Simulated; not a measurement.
# PtSeS monolayer, Janus: modes against uniaxial strain along a, the zigzag direction, with the width clamped, part 2 of 2

Wanted: the shifts of the zone-centre modes of PtSeS monolayer, Janus with strain.

DFT PBEsol, scalar-relativistic, plane waves, PAW; PAW set soft_1.

So far. Step 4 (Tight relaxation): The largest force component left is 0.41 meV/Å, within the tolerances set.

## 5. Modes at rest

Phonons follow from the second derivative of the energy, found here by linear response.

The modes at rest are the reference of the series.

File input.yaml:

```yaml
crystal:
  lattice:
    - [3.6159816608, 0.0, 0.0]
    - [-1.8079908304, 3.1315319779, 0.0]
    - [0.0, 0.0, 30.0]
  atoms:
    - { symbol: Pt, position: [0.0, 0.0, 0.3337077717] }
    - { symbol: S, position: [0.3333333333, 0.6666666667, 0.373437512] }
    - { symbol: Se, position: [0.6666666667, 0.3333333333, 0.289521383] }
  periodic: [true, true, false]
kpoints:
  mp_grid: { grid: [9, 9, 1] }
hamiltonian:
  xc: pbesol
  pseudopotentials: { kind: paw, paw: { folder: soft_1 }, xc_functional: pbe }
scf:
  occupations: { method: fixed }
output:
  eigenvalues: true
phonons:
  method: dfpt
```

Launch:

```console
$ dft run input.yaml --threads 4 --pin off --max-ram 16384MiB --backend cpu --events-out ev --progress --plain --runs-dir out
```

Numbers of over 12 decimals in the logs are rounded to 6 here.

The log of the run:

```text
[...]
Crystal: 3 atoms, lattice volume = 339.707 Å³
Basis set: ecut = 420 eV, 6569 PW (Γ), exchange–correlation on 50×50×432 points (8 copies of the dense FFT grid, shifted against one another)
Bands: 24, of which v1, the nominal top of the filled ones, is band 20 counted from 1 (19 counted from 0)
Symmetry: 6 space group operations
k-points: 25 of 81 (irreducible under 2 space group operations, time reversal used)
[...]
SCF iter   1: F=—  HF=-18696.724430 eV  |F-HF|=—  |Δ(HF+E_count)|=         —  Δρ=3.77e-2  dr2=5.66e0  ethr=3.10e-3  ⟨swp⟩=6.9  Hψ=3133  notcnv=0  defer=49
[...]
SCF iter  14: F=-18695.600418 eV  HF=-18695.600418 eV  |F-HF|=5.09e-11  |Δ(HF+E_count)|=  2.91e-11  Δρ=1.87e-8  dr2=1.18e-12  ethr=1.00e-12  ⟨swp⟩=23.8  Hψ=6112  notcnv=0
SCF 1 converged in 14 iterations: F = -18695.600418 eV  dr2 = 1.18e-12
[...]
DFPT response loops at Γ: preconditioner auto → none (the input reference at scf.mixing.eps_inf says where Resta's filter doesn't serve); β = 0.50; Broyden in place of MSR1
SCF converged after 14 iterations
Free energy (F): -18695.600418 eV
[...]
Internal energy: -18695.600418 eV  (E = F + TS)
E sigma→0 (E₀):  -18695.600418 eV
Fermi energy:    -5.976649 eV
[...]
--- Band table (eV; the first three rows and the last of 25) ---
  k-point 0: bands = [... 16 lower, -7.1946, -6.5942, -6.1456, -6.1456, -2.8252, -2.8252, -1.1475, -0.4200]
  k-point 1: bands = [... 16 lower, -7.5910, -6.5389, -6.1200, -6.0151, -3.6169, -3.0313, -0.8010, -0.0247]
  k-point 2: bands = [... 16 lower, -8.1471, -6.4730, -6.2973, -6.0805, -4.4619, -3.2740, -0.1580, 0.1590]
  k-point 24: bands = [... 16 lower, -8.2322, -7.6742, -7.2876, -6.1863, -4.3307, -3.6217, 0.4253, 1.0285]
--- Phonons (Γ-DFPT): 6 representative perturbations + reference, on 25 of 81 k-points (Σ response iterations 33) ---
  k mesh reduced under 2 symmetry operations, with k and −k counted as one. Each operation leaves every solved perturbation unchanged. A smaller set is not used because it would not reduce the number of displacements times k-points to solve
  ASR residual: 3.569e-5 → 0.000e0 eV/Å²; symmetrization residual: 1.546e-5 eV/Å²
  ASR residual per site (eV/Å²): 9.36e-6 3.57e-5 1.27e-5
  Γ frequencies (cm⁻¹): 0.00 0.00 0.00 208.86 208.86 224.10 295.20 295.20 319.88
  non-analytic LO–TO correction: not included (Born effective charges unavailable; polar crystals: no LO–TO splitting at Γ)
```

Elapsed: 49 s, on 4 threads of Arm Neoverse V2, shared host; peak memory 1.2 GiB; 3.1 min of CPU time.

In the SCF lines HF is the Harris–Foulkes energy and dr2 the Hartree energy of the density residual, in eV; the loop may stop once dr2 is under the threshold and the program's other checks hold. Hψ counts applications of the Hamiltonian.

Numbers from this step:

```
sum-rule residual before enforcement                    : 3.57e-5 eV/Å²
point group                                             : 3m
highest optical mode at the zone centre (no LO-TO term) : 319.9 cm⁻¹
lowest optical zone-centre mode                         : 208.9 cm⁻¹
```

Without the LO-TO term. Patterns of degenerate modes are one choice out of their space. The modes at Γ (shares of kinetic energy by element, %):

| mode | frequency (cm⁻¹) | symmetry | Pt % | S % | Se % |
| --- | --- | --- | --- | --- | --- |
| 1 | 0.0 | acoustic | 64 | 10 | 26 |
| 2 | 0.0 | acoustic | 64 | 10 | 26 |
| 3 | 0.0 | acoustic | 64 | 10 | 26 |
| 4 | 208.9 | E | 18 | 8 | 73 |
| 5 | 208.9 | E | 18 | 8 | 73 |
| 6 | 224.1 | A1 | 23 | 2 | 74 |
| 7 | 295.2 | E | 18 | 81 | 1 |
| 8 | 295.2 | E | 18 | 81 | 1 |
| 9 | 319.9 | A1 | 13 | 87 | 0 |

Displacements in mode 5 (208.9 cm⁻¹), the largest set to 1:
```
Pt1 -0.32  0.00  0.00
S2  -0.53  0.00  0.00
Se3  1.00  0.00  0.00
```

Displacements in mode 9 (319.9 cm⁻¹), the largest set to 1:
```
Pt1  0.00  0.00 -0.16
S2   0.00  0.00  1.00
Se3  0.00  0.00 -0.02
```

Before it was imposed, the acoustic sum rule was missed by 3.6e-5 eV/Å². Small misses are needed for a sound result but don't prove that mesh and cutoff are converged. The lowest optical mode is real, 209 cm⁻¹.

## 6. A member of the series: uniaxial strain of +5 % along a, the zigzag direction, with the width clamped

The cell takes a uniaxial strain of +5 % along a, the zigzag direction, with the width clamped. The cell is held, and the atoms relax in it.

input.yaml, the sections that differ from step 5:

```yaml
crystal:
  lattice:
    - [3.7967807438, 0.0, 0.0]
    - [-1.8983903719, 3.1315319779, 0.0]
    - [0.0, 0.0, 30.0]
  atoms:
    - { symbol: Pt, position: [0.0004340359, 0.0008680717, 0.3336067945] }
    - { symbol: S, position: [0.3369223445, 0.6738446889, 0.3721158639] }
    - { symbol: Se, position: [0.6626436197, 0.3252872394, 0.2909440084] }
  periodic: [true, true, false]
output:
  forces: true
  stress: true
  eigenvalues: true
relax:
  adjacent_minimum: "off"
  f_tol: 0.001
  max_steps: 60
# kpoints, hamiltonian, scf: as in step 5
# phonons: removed
```

The log of the run:

```text
[...]
--- Relaxed structure (4 steps of the walk, 4 accepted, 0 SCFs on fresh bases) ---
  F+E_penalty+E_count = -18695.53166995 eV   max|allowed force component| = 5.613e-4 eV/Å
  cell:  # Å, volume = 356.6922 Å³
    - [3.7967807438, 0.0, 0.0]
    - [-1.8983903719, 3.1315319779, 0.0]
    - [0.0, 0.0, 30.0]
  atoms:
    - { symbol: Pt, position: [0.000567001, 0.001134, 0.333583] }
    - { symbol: S, position: [0.337636, 0.675271, 0.371799] }
    - { symbol: Se, position: [0.661797, 0.323595, 0.291284] }
[key lines of the parts left out:]
SCF converged after 6 iterations
Free energy (F): -18695.531670 eV
Fermi energy:    -5.886007 eV
P = ½ c Tr σ = -2.3907 N/m
```

Run time: 22 s. Hardware: 4 threads; peak memory 0.73 GiB; 85 s of CPU time.

Step by step:

| step | energy less that of the first step (eV) | largest force component (eV/Å) |
| --- | --- | --- |
| 1 | 0.0000 | 0.1249 |
| 2 | -0.0007 | 0.1046 |
| 3 | -0.0014 | 0.0054 |
| 4 | -0.0014 | 0.0006 |

Forces are held to the 2 operations that the run works with; a distortion that breaks them can't arise in this run.

The atoms that moved most (Å):

| atom | dx | dy | dz | length |
| --- | --- | --- | --- | --- |
| Se3 | 0.000 | -0.005 | 0.010 | 0.011 |
| S2 | 0.000 | 0.004 | -0.009 | 0.010 |

The relaxed structure:

```xyz
3
Lattice="3.7968 0.0000 0.0000 -1.8984 3.1315 0.0000 0.0000 0.0000 30.0000" Properties=species:S:1:pos:R:3
Pt    0.0000    0.0036   10.0075
S     0.0000    2.1146   11.1540
Se    1.8984    1.0133    8.7385
```

This step gave:

```yaml
gap_on_the_k_mesh: 1.296 eV
area_per_atom: 3.963 Å²
```

The largest force component left is 0.56 meV/Å.

## 7. Modes of this member: uniaxial strain of +5 % along a, the zigzag direction, with the width clamped

The zone-centre modes follow for uniaxial strain of +5 % along a, the zigzag direction, with the width clamped.

input.yaml, the sections that differ from step 6:

```yaml
crystal:
  lattice:
    - [3.7967807438, 0.0, 0.0]
    - [-1.8983903719, 3.1315319779, 0.0]
    - [0.0, 0.0, 30.0]
  atoms:
    - { symbol: Pt, position: [0.0005670011, 0.0011340022, 0.3335833119] }
    - { symbol: S, position: [0.3376355284, 0.6752710569, 0.3717992283] }
    - { symbol: Se, position: [0.6617974704, 0.3235949409, 0.2912841265] }
  periodic: [true, true, false]
output:
  eigenvalues: true
phonons:
  method: dfpt
# kpoints, hamiltonian, scf: as in step 6
# relax: removed
```

The log of the run:

```text
zone centre: on kpoints.mp_grid the ground state, and the responses unless they are solved on pairs of k-points, stand on 25 of the mesh's 81 k-points, reduced under 2 symmetry operations, with k and −k counted as one. Each operation leaves every solved displacement unchanged or reverses it
[...]
Crystal: 3 atoms, lattice volume = 356.692 Å³
Basis set: ecut = 420 eV, 6953 PW (Γ), exchange–correlation on 54×54×432 points (8 copies of the dense FFT grid, shifted against one another)
Bands: 24, of which v1, the nominal top of the filled ones, is band 20 counted from 1 (19 counted from 0)
Symmetry: 2 space group operations
k-points: 25 of 81 (time reversal used)
[...]
SCF iter   1: F=—  HF=-18696.665476 eV  |F-HF|=—  |Δ(HF+E_count)|=         —  Δρ=3.69e-2  dr2=5.83e0  ethr=3.10e-3  ⟨swp⟩=7.0  Hψ=3086  notcnv=0  defer=49
[...]
SCF iter  14: F=-18695.531670 eV  HF=-18695.531670 eV  |F-HF|=6.55e-11  |Δ(HF+E_count)|=  9.09e-11  Δρ=5.25e-8  dr2=1.37e-11  ethr=1.00e-12  ⟨swp⟩=23.5  Hψ=6248  notcnv=0
SCF 1 converged in 14 iterations: F = -18695.531670 eV  dr2 = 1.37e-11
[...]
SCF converged after 14 iterations
Free energy (F): -18695.531670 eV
[...]
Internal energy: -18695.531670 eV  (E = F + TS)
E sigma→0 (E₀):  -18695.531670 eV
Fermi energy:    -5.885998 eV
[...]
--- Band table (eV; the first three rows and the last of 25) ---
  k-point 0: bands = [... 16 lower, -7.0496, -6.5755, -6.4722, -6.1229, -3.0019, -2.9790, -1.2405, -0.5245]
  k-point 1: bands = [... 16 lower, -7.5003, -6.4492, -6.4441, -5.9924, -3.7147, -3.1918, -0.8594, -0.0866]
  k-point 2: bands = [... 16 lower, -8.0414, -6.6217, -6.4683, -5.8860, -4.5453, -3.4323, -0.2810, -0.0772]
  k-point 24: bands = [... 16 lower, -8.4874, -7.5067, -7.2973, -6.2601, -4.2405, -3.9887, 0.4663, 0.9685]
[...]
ASR residual: 1.497e-4 → 0.000e0 eV/Å²; symmetrization residual: 9.106e-6 eV/Å²
  ASR residual per site (eV/Å²): 1.50e-4 3.46e-5 3.93e-5
  Γ frequencies (cm⁻¹): 0.00 0.00 0.00 199.24 207.17 220.78 266.35 286.61 310.27
[...]
```

It took 73 s on 4 threads; peak memory 1.3 GiB; 4.6 min of CPU time.

Numbers from this step:

```
sum-rule residual before enforcement                    : 1.50e-4 eV/Å²
point group                                             : m
highest optical mode at the zone centre (no LO-TO term) : 310.3 cm⁻¹
lowest optical zone-centre mode                         : 199.2 cm⁻¹
```

Without the LO-TO term. Patterns of degenerate modes are one choice out of their space. The modes at Γ (shares of kinetic energy by element, %):

| mode | frequency (cm⁻¹) | symmetry | Pt % | S % | Se % |
| --- | --- | --- | --- | --- | --- |
| 1 | 0.0 | acoustic | 64 | 10 | 26 |
| 2 | 0.0 | acoustic | 64 | 10 | 26 |
| 3 | 0.0 | acoustic | 64 | 10 | 26 |
| 4 | 199.2 | A'' | 20 | 6 | 74 |
| 5 | 207.2 | A' | 21 | 5 | 74 |
| 6 | 220.8 | A' | 22 | 4 | 74 |
| 7 | 266.4 | A'' | 16 | 84 | 0 |
| 8 | 286.6 | A' | 16 | 84 | 0 |
| 9 | 310.3 | A' | 14 | 86 | 0 |

Displacements in mode 4 (199.2 cm⁻¹), the largest set to 1:
```
Pt1 -0.33  0.00  0.00
S2  -0.45  0.00  0.00
Se3  1.00  0.00  0.00
```

Displacements in mode 7 (266.4 cm⁻¹), the largest set to 1:
```
Pt1 -0.18  0.00  0.00
S2   1.00  0.00  0.00
Se3  0.03  0.00  0.00
```

The lowest optical mode is real, 199 cm⁻¹, and the highest lies at 310.3 cm⁻¹.

Between step 5 and this run (strain 5 %) the value for the highest optical mode at the zone centre (no LO-TO term) moves from 320 cm⁻¹ to 310 cm⁻¹ (-3 %).

## 8. A member of the series: uniaxial strain of -3 % along a, the zigzag direction, with the width clamped

The cell takes a uniaxial strain of -3 % along a, the zigzag direction, with the width clamped. The cell is held, and the atoms relax in it.

input.yaml, the sections that differ from step 7:

```yaml
crystal:
  lattice:
    - [3.507502211, 0.0, 0.0]
    - [-1.7537511055, 3.1315319779, 0.0]
    - [0.0, 0.0, 30.0]
  atoms:
    - { symbol: Pt, position: [-0.0001795705, -0.000359141, 0.3337656842] }
    - { symbol: S, position: [0.3311281123, 0.6622562246, 0.3741307509] }
    - { symbol: Se, position: [0.6690514581, 0.3381029162, 0.2887702316] }
  periodic: [true, true, false]
output:
  forces: true
  stress: true
  eigenvalues: true
relax:
  adjacent_minimum: "off"
  f_tol: 0.001
  max_steps: 60
# kpoints, hamiltonian, scf: as in step 7
# phonons: removed
```

The log of the run:

```text
[...]
Crystal: 3 atoms, lattice volume = 329.516 Å³
Basis set: ecut = 420 eV, 6371 PW (Γ), exchange–correlation on 48×48×432 points (8 copies of the dense FFT grid, shifted against one another)
Bands: 24, of which v1, the nominal top of the filled ones, is band 20 counted from 1 (19 counted from 0)
Symmetry: 2 space group operations
[...]
--- Relaxed structure (5 steps of the walk, 5 accepted, 0 SCFs on fresh bases) ---
  F+E_penalty+E_count = -18695.57498490 eV   max|allowed force component| = 7.858e-4 eV/Å
  cell:  # Å, volume = 329.5157 Å³
    - [3.507502211, 0.0, 0.0]
    - [-1.7537511055, 3.1315319779, 0.0]
    - [0.0, 0.0, 30.0]
  atoms:
    - { symbol: Pt, position: [-0.000265652, -0.000531304, 0.333797] }
    - { symbol: S, position: [0.329934, 0.659868, 0.374484] }
    - { symbol: Se, position: [0.670332, 0.340663, 0.288386] }
[key lines of the parts left out:]
SCF converged after 4 iterations
Free energy (F): -18695.574985 eV
Fermi energy:    -5.873994 eV
P = ½ c Tr σ = 1.5532 N/m
```

Run time: 24 s. Hardware: 4 threads; peak memory 0.69 GiB; 94 s of CPU time.

The steps of the relaxation:

| step | energy less that of the first step (eV) | largest force component (eV/Å) |
| --- | --- | --- |
| 1 | 0.0000 | 0.1590 |
| 2 | -0.0018 | 0.0833 |
| 3 | -0.0022 | 0.0128 |
| 4 | -0.0022 | 0.0008 |
| 5 | -0.0022 | 0.0008 |

The run keeps the 2 symmetry operations that it works with, so distortions that break them were not tested.

The atoms that moved most (Å):

| atom | dx | dy | dz | length |
| --- | --- | --- | --- | --- |
| Se3 | 0.000 | 0.008 | -0.012 | 0.014 |
| S2 | 0.000 | -0.007 | 0.011 | 0.013 |

Final coordinates:

```xyz
3
Lattice="3.5075 0.0000 0.0000 -1.7538 3.1315 0.0000 0.0000 0.0000 30.0000" Properties=species:S:1:pos:R:3
Pt    0.0000   -0.0017   10.0139
S     0.0000    2.0664   11.2345
Se    1.7538    1.0668    8.6516
```

Numbers from this step:

```yaml
gap_on_the_k_mesh: 1.442 eV
area_per_atom: 3.661 Å²
```

The largest force component left is 0.79 meV/Å.

## 9. Zone-centre modes of the member: uniaxial strain of -3 % along a, the zigzag direction, with the width clamped

The zone-centre modes follow for uniaxial strain of -3 % along a, the zigzag direction, with the width clamped.

input.yaml, the sections that differ from step 8:

```yaml
crystal:
  lattice:
    - [3.507502211, 0.0, 0.0]
    - [-1.7537511055, 3.1315319779, 0.0]
    - [0.0, 0.0, 30.0]
  atoms:
    - { symbol: Pt, position: [-0.000265652, -0.000531304, 0.3337965988] }
    - { symbol: S, position: [0.3299341214, 0.6598682427, 0.374483974] }
    - { symbol: Se, position: [0.6703315305, 0.3406630611, 0.2883860939] }
  periodic: [true, true, false]
output:
  eigenvalues: true
phonons:
  method: dfpt
# kpoints, hamiltonian, scf: as in step 8
# relax: removed
```

The log of the run:

```text
[...]
Crystal: 3 atoms, lattice volume = 329.516 Å³
Basis set: ecut = 420 eV, 6371 PW (Γ), exchange–correlation on 48×48×432 points (8 copies of the dense FFT grid, shifted against one another)
Bands: 24, of which v1, the nominal top of the filled ones, is band 20 counted from 1 (19 counted from 0)
Symmetry: 2 space group operations
k-points: 25 of 81 (time reversal used)
[...]
k-point 2: bands = [... 16 lower, -8.2341, -6.5441, -6.1507, -6.0477, -4.4324, -3.1847, -0.1385, 0.3407]
  k-point 24: bands = [... 16 lower, -8.0202, -7.7814, -7.2343, -6.1558, -4.3983, -3.3975, 0.4002, 1.0629]
[...]
ASR residual: 3.191e-4 → 0.000e0 eV/Å²; symmetrization residual: 1.207e-5 eV/Å²
  ASR residual per site (eV/Å²): 3.19e-4 6.95e-5 7.35e-5
  Γ frequencies (cm⁻¹): 0.00 0.00 0.00 208.94 210.83 224.74 299.56 307.78 324.66
[...]
[key lines of the parts left out:]
SCF converged after 14 iterations
Free energy (F): -18695.574985 eV
Fermi energy:    -5.874017 eV
```

It took 64 s on 4 threads; peak memory 1.1 GiB; 4 min of CPU time.

Numbers from this step:

| Item | Value |
| --- | --- |
| sum-rule residual before enforcement | 3.19e-4 eV/Å² |
| highest optical mode at the zone centre (no LO-TO term) | 324.7 cm⁻¹ |
| lowest optical zone-centre mode | 208.9 cm⁻¹ |

Without the LO-TO term. Patterns of degenerate modes are one choice out of their space. Modes at Γ, with each element's share of the kinetic energy:

| mode | frequency (cm⁻¹) | symmetry | Pt % | S % | Se % |
| --- | --- | --- | --- | --- | --- |
| 1 | 0.0 | acoustic | 64 | 10 | 26 |
| 2 | 0.0 | acoustic | 64 | 10 | 26 |
| 3 | 0.0 | acoustic | 64 | 10 | 26 |
| 4 | 208.9 | A' | 18 | 9 | 73 |
| 5 | 210.8 | A'' | 17 | 10 | 73 |
| 6 | 224.7 | A' | 24 | 2 | 74 |
| 7 | 299.6 | A' | 19 | 80 | 1 |
| 8 | 307.8 | A'' | 19 | 80 | 1 |
| 9 | 324.7 | A' | 12 | 88 | 0 |

The lowest optical mode is real, 209 cm⁻¹, and the highest lies at 324.7 cm⁻¹.

## 10. The series together

The members are set side by side, also those not shown above.

Energies are extrapolated to zero smearing, and E0 is that at rest; the cell is clamped and the atoms are relaxed. State of the crystal along the series:

| strain (%) | E - E0 (meV/atom) | gap on mesh (eV) |
| --- | --- | --- |
| -3 | 8.478 | 1.442 |
| -2 | 3.759 | 1.496 |
| -1 | 0.937 | 1.506 |
| 0 | 0 | 1.515 |
| 1 | 0.9333 | 1.482 |
| 2 | 3.718 | 1.445 |
| 3 | 8.332 | 1.403 |
| 4 | 14.74 | 1.358 |
| 5 | 22.92 | 1.296 |

Optical modes are counted from below at rest and tracked from member to member by their patterns, and modes that stay within 0.3 cm⁻¹ of each other stand once; labels, where given, are those at rest, then, where named, those of the strained cell; the cell is clamped and the atoms are relaxed. Optical modes along the series:

| strain (%) | optical mode 1 E to A'' single part (cm⁻¹) | optical mode 2 E to A' single part (cm⁻¹) | optical mode 3 A1 to A' (cm⁻¹) | optical mode 4 E to A'' single part (cm⁻¹) | optical mode 5 E to A' single part (cm⁻¹) | optical mode 6 A1 to A' (cm⁻¹) |
| --- | --- | --- | --- | --- | --- | --- |
| -3 | 210.8 | 208.9 | 224.7 | 307.8 | 299.6 | 324.7 |
| -2 | 210.5 | 208.9 | 224.7 | 304 | 298.2 | 323.2 |
| -1 | 209.8 | 208.9 | 224.4 | 299.8 | 296.7 | 321.6 |
| 0 | 208.9 | 208.9 | 224.1 | 295.2 | 295.2 | 319.9 |
| 1 | 207.5 | 208.7 | 223.6 | 290.2 | 293.6 | 318.1 |
| 2 | 205.9 | 208.5 | 223.1 | 284.8 | 292 | 316.2 |
| 3 | 204 | 208.2 | 222.4 | 279 | 290.3 | 314.2 |
| 4 | 201.8 | 207.8 | 221.6 | 272.8 | 288.5 | 312.2 |
| 5 | 199.2 | 207.2 | 220.8 | 266.4 | 286.6 | 310.3 |

Value and slope at zero strain of a cubic (a lower polynomial where under five rows exist) through the rows within 2 % of rest. Slopes at rest:

| mode | frequency (cm⁻¹) | shift per percent of strain (cm⁻¹) |
| --- | --- | --- |
| optical mode 1 E to A'' single part | 208.9 | -1.15 |
| optical mode 2 E to A' single part | 208.9 | -0.1 |
| optical mode 3 A1 to A' | 224.1 | -0.4 |
| optical mode 4 E to A'' single part | 295.2 | -4.82 |
| optical mode 5 E to A' single part | 295.2 | -1.53 |
| optical mode 6 A1 to A' | 319.9 | -1.76 |

## 11. Summary of results

| Item | Value |
| --- | --- |
| members | 9 |
| highest optical mode at the zone centre (no LO-TO term), at rest | 319.9 cm⁻¹ |
| optical mode 3 A1 to A', shift per percent | -0.40 cm⁻¹ |
| optical mode 4 E to A'' single part, shift per percent | -4.82 cm⁻¹ |
| optical mode 5 E to A' single part, shift per percent | -1.53 cm⁻¹ |
| optical mode 6 A1 to A', shift per percent | -1.76 cm⁻¹ |

The strain lowers the symmetry: the level at 295.2 cm⁻¹ splits, into 266.4 and 286.6 cm⁻¹ at +5 %. Within 2 % of rest optical mode 1 E to A'' single part and optical mode 2 E to A' single part bend away from a straight line, so a single slope holds only near rest. The fastest shift in the table of slopes is -4.8 cm⁻¹ for each percent (optical mode 4 E to A'' single part). The width is clamped, so the contraction across the strain that a free sheet shows is left out. These are harmonic frequencies at zero temperature: anharmonic shifts, linewidths and thermal expansion are left out. Spin-orbit coupling is left out, which can matter for the heavy elements here. The starting cell was built on a prototype and not taken from a measurement. The PAW files were made for PBE; the program adapts parts of them to the functional of the run, but their partial waves stay those of PBE, an approximation that was not tested in this session. Only the zone centre was solved, so an instability at another wavevector cannot show here. In a sheet the LO-TO splitting vanishes at the zone centre, so no such term is missing here.

[Logs are printed without paths, hosts, clocks, repeated set-up lines and the standing remarks that a program may print on its own settings, such as how far it seeks lower states.]

[Hosts, paths, dates, database ids (printed as entryN), source tags and the programs' standing remarks are cut or masked in the printed files.]
